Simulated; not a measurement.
# Simulated STM of Cu(110)-(2x1)-O added row, part 3 of 3

What would an STM show on Cu(110)-(2x1)-O added row at several biases?

Plane-wave DFT, PBE-D3(BJ), built-in PAW (the session's first sound run).

So far, work function, upper face (eV): step 2 (relaxing the slab) 4.76; step 3 (band densities for the images) 4.75.

## 4. The same run with other settings

Level of this step: plane-wave DFT, PBE-D3(BJ), built-in PAW; Tersoff-Hamann images.

A run with a changed input: it repeats the earlier run that gave the images with kpoints.mp_grid.grid from [16, 12, 1] to [4, 3, 1]; its output block differs too.

input.yaml reads:

```yaml
crystal:
  lattice:
    - [3.61, 0.0, 0.0]
    - [0.0, 5.1053109602, 0.0]
    - [0.0, 0.0, 22.2053109602]
  atoms:
    - { symbol: Cu, position: [0.0, 0.0, 0.3827913068] }
    - { symbol: Cu, position: [0.0, 0.5, 0.3827913068] }
    - { symbol: Cu, position: [0.5, 0.25, 0.4402697966] }
    - { symbol: Cu, position: [0.5, 0.75, 0.4402697966] }
    - { symbol: Cu, position: [0.0, 0.0, 0.4962216076] }
    - { symbol: Cu, position: [0.0, 0.5, 0.4981333262] }
    - { symbol: Cu, position: [0.5, 0.2565365625, 0.5528883008] }
    - { symbol: Cu, position: [0.5, 0.7434634375, 0.5528883008] }
    - { symbol: Cu, position: [0.0, 0.0, 0.6142922996] }
    - { symbol: O, position: [0.5, 0.0, 0.623564174] }
kpoints:
  mp_grid: { grid: [4, 3, 1] }
hamiltonian:
  xc: pbe
  dispersion: d3bj
scf:
  occupations: { method: fermi_dirac, width: 0.05 }
  convergence: { dr2_threshold: 1.0e-09 }
  n_extra_bands: 22
efield:
  axis: 3
  dipole_correction: true
  ramp_position: 0.97
  ramp_width: 0.06
output:
  band_densities: [{ e_range: [-0.4, 0] }, { e_range: [0, 0.4] }]
  write_potential: true
  write_density: true
  volumetric_format: npy
```

Launch:

```
$ dft run input.yaml --threads 4 --pin off --max-ram 6144MiB --backend cpu --events-out ev --progress --plain --runs-dir out
```

Numbers of over 12 decimals in the logs are rounded to 6 here.

Log:

```text
[...]
Crystal: 10 atoms, lattice volume = 409.248 Å³
Basis set: ecut = 420 eV, 7979 PW (Γ)
Bands: 111, of which v1, the nominal top of the filled ones, is band 89 counted from 1 (88 counted from 0)
Symmetry: 4 space group operations
[...]
k-points: 6 of 12
[...]
SCF iter   1: F=—  HF=-60193.022850 eV  |F-HF|=—  |Δ(HF+E_count)|=         —  Δρ=3.47e-3  dr2=1.21e-1  ethr=1.77e-3  p=-0.065 e·Å  D=-2.89e-2 V/Å  ΔV_dip=0.64 eV  dr2_dipole=3.59e-2  V_vac-E_F(+/−)=4.70/4.06 eV  ⟨swp⟩=7.8  Hψ=2965  notcnv=0  defer=35
[...]
SCF iter  16: F=-60193.022177 eV  HF=-60193.022177 eV  |F-HF|=3.40e-9  |Δ(HF+E_count)|=   4.45e-9  Δρ=3.67e-7  dr2=6.24e-10  ethr=1.00e-12  p=-0.043 e·Å  D=-1.89e-2 V/Å  ΔV_dip=0.42 eV  dr2_dipole=1.03e-10  V_vac-E_F(+/−)=4.70/4.28 eV  ⟨swp⟩=15.0  Hψ=2882  notcnv=0
[...]
SCF 1 converged in 16 iterations: F = -60193.022177 eV  dr2 = 6.24e-10
[...]
SCF converged after 16 iterations
Free energy (F): -60193.022177 eV
[...]
Internal energy: -60192.978097 eV  (E = F + TS)
E sigma→0 (E₀):  -60193.000137 eV
Entropy (-TS):   -0.044080 eV (-4.408 meV/atom)
Fermi energy:    1.326034 eV
Dipole field:    D = -0.018911 V/Å  (p = -0.042771 e·Å, saw-weighted, corrected)
Work function:   Φ+ = 4.6978 eV   Φ− = 4.2779 eV
[...]
--- Band table (eV; the first three rows and the last of 6) ---
  k-point 0: bands = [... 85 lower, -0.1010, -0.0211, 1.0600, 1.2350, 1.5766, 2.5304, 2.9773, 3.4503, ... 18 higher]
  k-point 1: bands = [... 85 lower, -0.2527, -0.1045, -0.0047, 0.7191, 1.9601, 3.2576, 4.0183, 4.9929, ... 18 higher]
  k-point 2: bands = [... 85 lower, 0.1694, 0.2014, 1.3064, 1.4623, 1.5609, 2.1815, 3.5127, 3.5127, ... 18 higher]
  k-point 5: bands = [... 85 lower, 0.3612, 0.4793, 0.6159, 0.9879, 1.5287, 1.6165, 2.6981, 3.4179, ... 18 higher]
--- Band densities, each state counted as filled ---
  window                                       electrons  max residual (eV)  cut levels
  e_range: [-0.4, 0]                            1.166667             8.8e-7           0
  e_range: [0, 0.4]                             2.333333             2.2e-5           0
```

Elapsed: 9.2 s, on 4 threads of Intel Xeon 6975P-C (Granite Rapids), shared host; peak memory 1.2 GiB; 34 s of CPU time.

```tsv
quantity	this run	earlier run	difference
work function, upper face (eV)	4.698	4.752	-0.054
work function, lower face (eV)	4.278	4.353	-0.075
dipole along the normal (e·Å)	-0.04277	-0.04059	-0.0022
decay constant at -0.4 V (Å⁻¹)	1.257	1.283	-0.026
corrugation at -0.4 V, setpoint from 3.5 Å (Å)	0.5976	0.6197	-0.022
decay constant at +0.4 V (Å⁻¹)	1.226	1.240	-0.014
corrugation at +0.4 V, setpoint from 3.5 Å (Å)	0.8596	0.7037	0.16
```

What moves beyond 0.01 in its unit (for the dipole 0.5 % and 5e-5 e·Å, for corrugations under 0.1 Å a tenth of their size): corrugation at +0.4 V, setpoint from 3.5 Å (+0.156 Å), dipole along the normal (-0.00219 e·Å), work function, lower face (-0.0754 eV), work function, upper face (-0.054 eV) and decay constant at -0.4 V (-0.0258 Å⁻¹), among others.

The change shows in the results, which are not taken further.

## 5. The same run with other settings

This step: plane-wave DFT, PBE-D3(BJ), built-in PAW; Tersoff-Hamann images, but for the change named below.

Another changed input: it repeats the earlier run that gave the images with scf.mixing.algorithm to msr1, scf.mixing.beta to 0.5, scf.mixing.ndim to 16 and hamiltonian.dispersion from d3bj to d4; its output block differs too.

input.yaml: that of step 4 with these lines changed.

```diff
@@ -17,6 +17,6 @@
 kpoints:
-  mp_grid: { grid: [4, 3, 1] }
+  mp_grid: { grid: [16, 12, 1] }
 hamiltonian:
   xc: pbe
-  dispersion: d3bj
+  dispersion: d4
 scf:
@@ -25,2 +25,3 @@
   n_extra_bands: 22
+  mixing: { algorithm: msr1, beta: 0.5, ndim: 16 }
 efield:
```

Log:

```text
[...]
Crystal: 10 atoms, lattice volume = 409.248 Å³
Basis set: ecut = 420 eV, 7979 PW (Γ)
Bands: 111, of which v1, the nominal top of the filled ones, is band 89 counted from 1 (88 counted from 0)
Symmetry: 4 space group operations
[...]
k-points: 63 of 192
[...]
SCF iter   1: F=—  HF=-60193.379849 eV  |F-HF|=—  |Δ(HF+E_count)|=         —  Δρ=3.68e-3  dr2=2.09e-1  ethr=1.77e-3  p=-0.065 e·Å  D=-2.89e-2 V/Å  ΔV_dip=0.64 eV  dr2_dipole=6.74e-2  V_vac-E_F(+/−)=4.82/4.18 eV  ⟨swp⟩=7.8  Hψ=31321  notcnv=0  defer=463
[...]
SCF iter  13: F=-60193.377128 eV  HF=-60193.377128 eV  |F-HF|=3.86e-10  |Δ(HF+E_count)|=   5.41e-9  Δρ=4.20e-7  dr2=5.27e-10  ethr=1.00e-12  p=-0.041 e·Å  D=-1.79e-2 V/Å  ΔV_dip=0.40 eV  dr2_dipole=4.57e-12  V_vac-E_F(+/−)=4.75/4.35 eV  ⟨swp⟩=16.0  Hψ=30708  notcnv=0
[...]
SCF 1 converged in 13 iterations: F = -60193.377128 eV  dr2 = 5.27e-10
[...]
SCF converged after 13 iterations
Free energy (F): -60193.377128 eV
[...]
Internal energy: -60193.352816 eV  (E = F + TS)
E sigma→0 (E₀):  -60193.364972 eV
Entropy (-TS):   -0.024312 eV (-2.431 meV/atom)
Fermi energy:    1.243553 eV
Dipole field:    D = -0.017946 V/Å  (p = -0.040587 e·Å, saw-weighted, corrected)
Work function:   Φ+ = 4.7518 eV   Φ− = 4.3534 eV
[...]
--- Band table (eV; the first three rows and the last of 63) ---
  k-point 0: bands = [... 85 lower, -0.0731, 0.0266, 1.0911, 1.2860, 1.6466, 2.5984, 3.0026, 3.4599, ... 18 higher]
  k-point 1: bands = [... 85 lower, -0.0856, 0.0151, 0.7264, 1.2820, 1.9394, 2.4130, 3.3105, 3.6038, ... 18 higher]
  k-point 2: bands = [... 85 lower, -0.0836, -0.0157, 0.3179, 1.1409, 1.7813, 3.1137, 3.5205, 3.8191, ... 18 higher]
  k-point 62: bands = [... 85 lower, 0.2694, 0.4557, 0.5258, 0.8569, 1.7750, 2.2095, 2.2914, 2.7659, ... 18 higher]
--- Band densities, each state counted as filled ---
  window                                       electrons  max residual (eV)  cut levels
  e_range: [-0.4, 0]                            1.104167             2.1e-6           0
  e_range: [0, 0.4]                             1.229167             3.3e-5           0
```

Run time: 88 s. Hardware: 4 threads; peak memory 3.2 GiB; 5.7 min of CPU time.

This step gave:

* energy at zero smearing: -60193.3650 eV
* step between the vacuum levels: 0.3985 eV

Tip height over the top atom over a1 and a2. Constant current at the density 8.827e-07 e/Å^3, sample bias -0.4 V.

Ten even steps from '_' (3.10 Å) to '@' (3.72 Å):
```
@@@@@@@@@@@@%%%%%%%%%%%%%%%%%%%%%%%%%%%%@@@@@@@@@@
@@@@@@@@%%%%%%%%%%################%%%%%%%%%%@@@@@@
%%%%%%%%%%%%########************########%%%%%%%%%%
############******++++++++++++++++******##########
**********++++++====================++++++********
++++++++======------::::::::::::------======++++++
======------::::::................::::::------====
--------::::::....________________....::::::------
----::::::::......________________......::::::::--
--------::::::....________________....::::::------
======------::::::................::::::------====
++++++++======------::::::::::::------======++++++
**********++++++====================++++++********
############******++++++++++++++++******##########
%%%%%%%%%%%%########************########%%%%%%%%%%
@@@@@@@@%%%%%%%%%%################%%%%%%%%%%@@@@@@
@@@@@@@@@@@@%%%%%%%%%%%%%%%%%%%%%%%%%%%%@@@@@@@@@@
@@@@@@@@@@@@@@%%%%%%%%%%%%%%%%%%%%%%%%@@@@@@@@@@@@
```
Columns: a1 from 0 to 0.96; rows upwards: a2 from 0 to 0.944.

Tip height over the top atom over a1 and a2. Constant current at the density 2.432e-06 e/Å^3, sample bias +0.4 V.

Values in Å, 12 rows by 16 columns, each cell a mean:
```
3.78 3.77 3.73 3.69 3.62 3.53 3.45 3.38 3.36 3.41 3.48 3.57 3.64 3.70 3.75 3.77
3.73 3.72 3.69 3.64 3.57 3.49 3.41 3.34 3.32 3.36 3.43 3.52 3.60 3.66 3.70 3.73
3.64 3.62 3.59 3.54 3.48 3.40 3.32 3.26 3.24 3.28 3.35 3.43 3.50 3.56 3.61 3.63
3.54 3.52 3.49 3.45 3.39 3.31 3.25 3.19 3.18 3.21 3.27 3.34 3.41 3.47 3.51 3.53
3.42 3.41 3.38 3.34 3.28 3.22 3.17 3.13 3.12 3.14 3.19 3.25 3.30 3.35 3.39 3.41
3.37 3.36 3.33 3.29 3.24 3.19 3.14 3.10 3.10 3.12 3.16 3.21 3.26 3.31 3.34 3.36
3.40 3.39 3.36 3.32 3.27 3.21 3.16 3.12 3.11 3.13 3.17 3.23 3.29 3.34 3.37 3.39
3.49 3.47 3.44 3.40 3.34 3.27 3.21 3.16 3.15 3.18 3.23 3.30 3.36 3.42 3.46 3.48
3.61 3.60 3.57 3.52 3.46 3.38 3.30 3.24 3.23 3.26 3.33 3.41 3.48 3.54 3.58 3.60
3.70 3.69 3.65 3.60 3.54 3.46 3.38 3.31 3.29 3.33 3.40 3.49 3.56 3.62 3.67 3.69
3.77 3.76 3.73 3.68 3.61 3.53 3.44 3.37 3.36 3.40 3.47 3.56 3.64 3.70 3.74 3.76
3.79 3.78 3.75 3.70 3.63 3.55 3.47 3.39 3.38 3.42 3.49 3.58 3.66 3.72 3.76 3.79
```
Columns: a1 from 0 to 0.96; rows upwards: a2 from 0 to 0.944.

```tsv
quantity	this run	earlier run	difference
work function, upper face (eV)	4.752	4.752	1.2e-5
work function, lower face (eV)	4.353	4.353	-7.1e-6
dipole along the normal (e·Å)	-0.04059	-0.04059	-1.9e-6
decay constant at -0.4 V (Å⁻¹)	1.283	1.283	1.1e-6
corrugation at -0.4 V, setpoint from 3.5 Å (Å)	0.6197	0.6197	3.7e-7
decay constant at +0.4 V (Å⁻¹)	1.240	1.240	-2.9e-5
corrugation at +0.4 V, setpoint from 3.5 Å (Å)	0.7037	0.7037	-2.8e-6
```

Nothing in the table moves by 0.01 in its unit (for the dipole 0.5 % and 5e-5 e·Å).

## 6. Summary of results

| Quantity | Value |
| --- | --- |
| work function | 4.75 eV |
| filled states, sample bias -0.05 V, setpoint the mean density at 3.5 Å | corrugation 0.033 Å, highest over O |
| filled states, sample bias -0.4 V, setpoint the mean density at 3.5 Å | corrugation 0.62 Å, highest over Cu |
| filled states, sample bias -1.2 V, setpoint the mean density at 3.5 Å | corrugation 0.59 Å, highest over O |
| empty states, sample bias +0.05 V, setpoint the mean density at 3.5 Å | corrugation 0.86 Å, highest over Cu |
| empty states, sample bias +0.4 V, setpoint the mean density at 3.5 Å | corrugation 0.70 Å, highest over Cu |
| empty states, sample bias +1.2 V, setpoint the mean density at 3.5 Å | corrugation 0.57 Å, highest over Cu |

**Reading.** The bright spots lie over O or, by bias and height, over Cu in the filled states and over Cu in the empty states, with corrugations from 0.033 to 0.86 Å. Between 3 and 5 Å the density falls as exp(−2κz) with κ from 1.12 to 1.40 Å⁻¹, so the current drops by a factor of 9.4 to 16 per ångström. Windows of 0.1 eV or less hold few states of the mesh, so their images are sensitive to sampling. The Tersoff-Hamann model takes an s-wave tip and leaves out forces between tip and sample. The in-plane cell was held at the value typed in, not relaxed.

[Logs are printed without paths, hosts, clocks, repeated set-up lines and the standing remarks that a program may print on its own settings, such as how far it seeks lower states.]

[Hosts, paths, dates, database ids (printed as entryN), source tags and the programs' standing remarks are cut or masked in the printed files.]
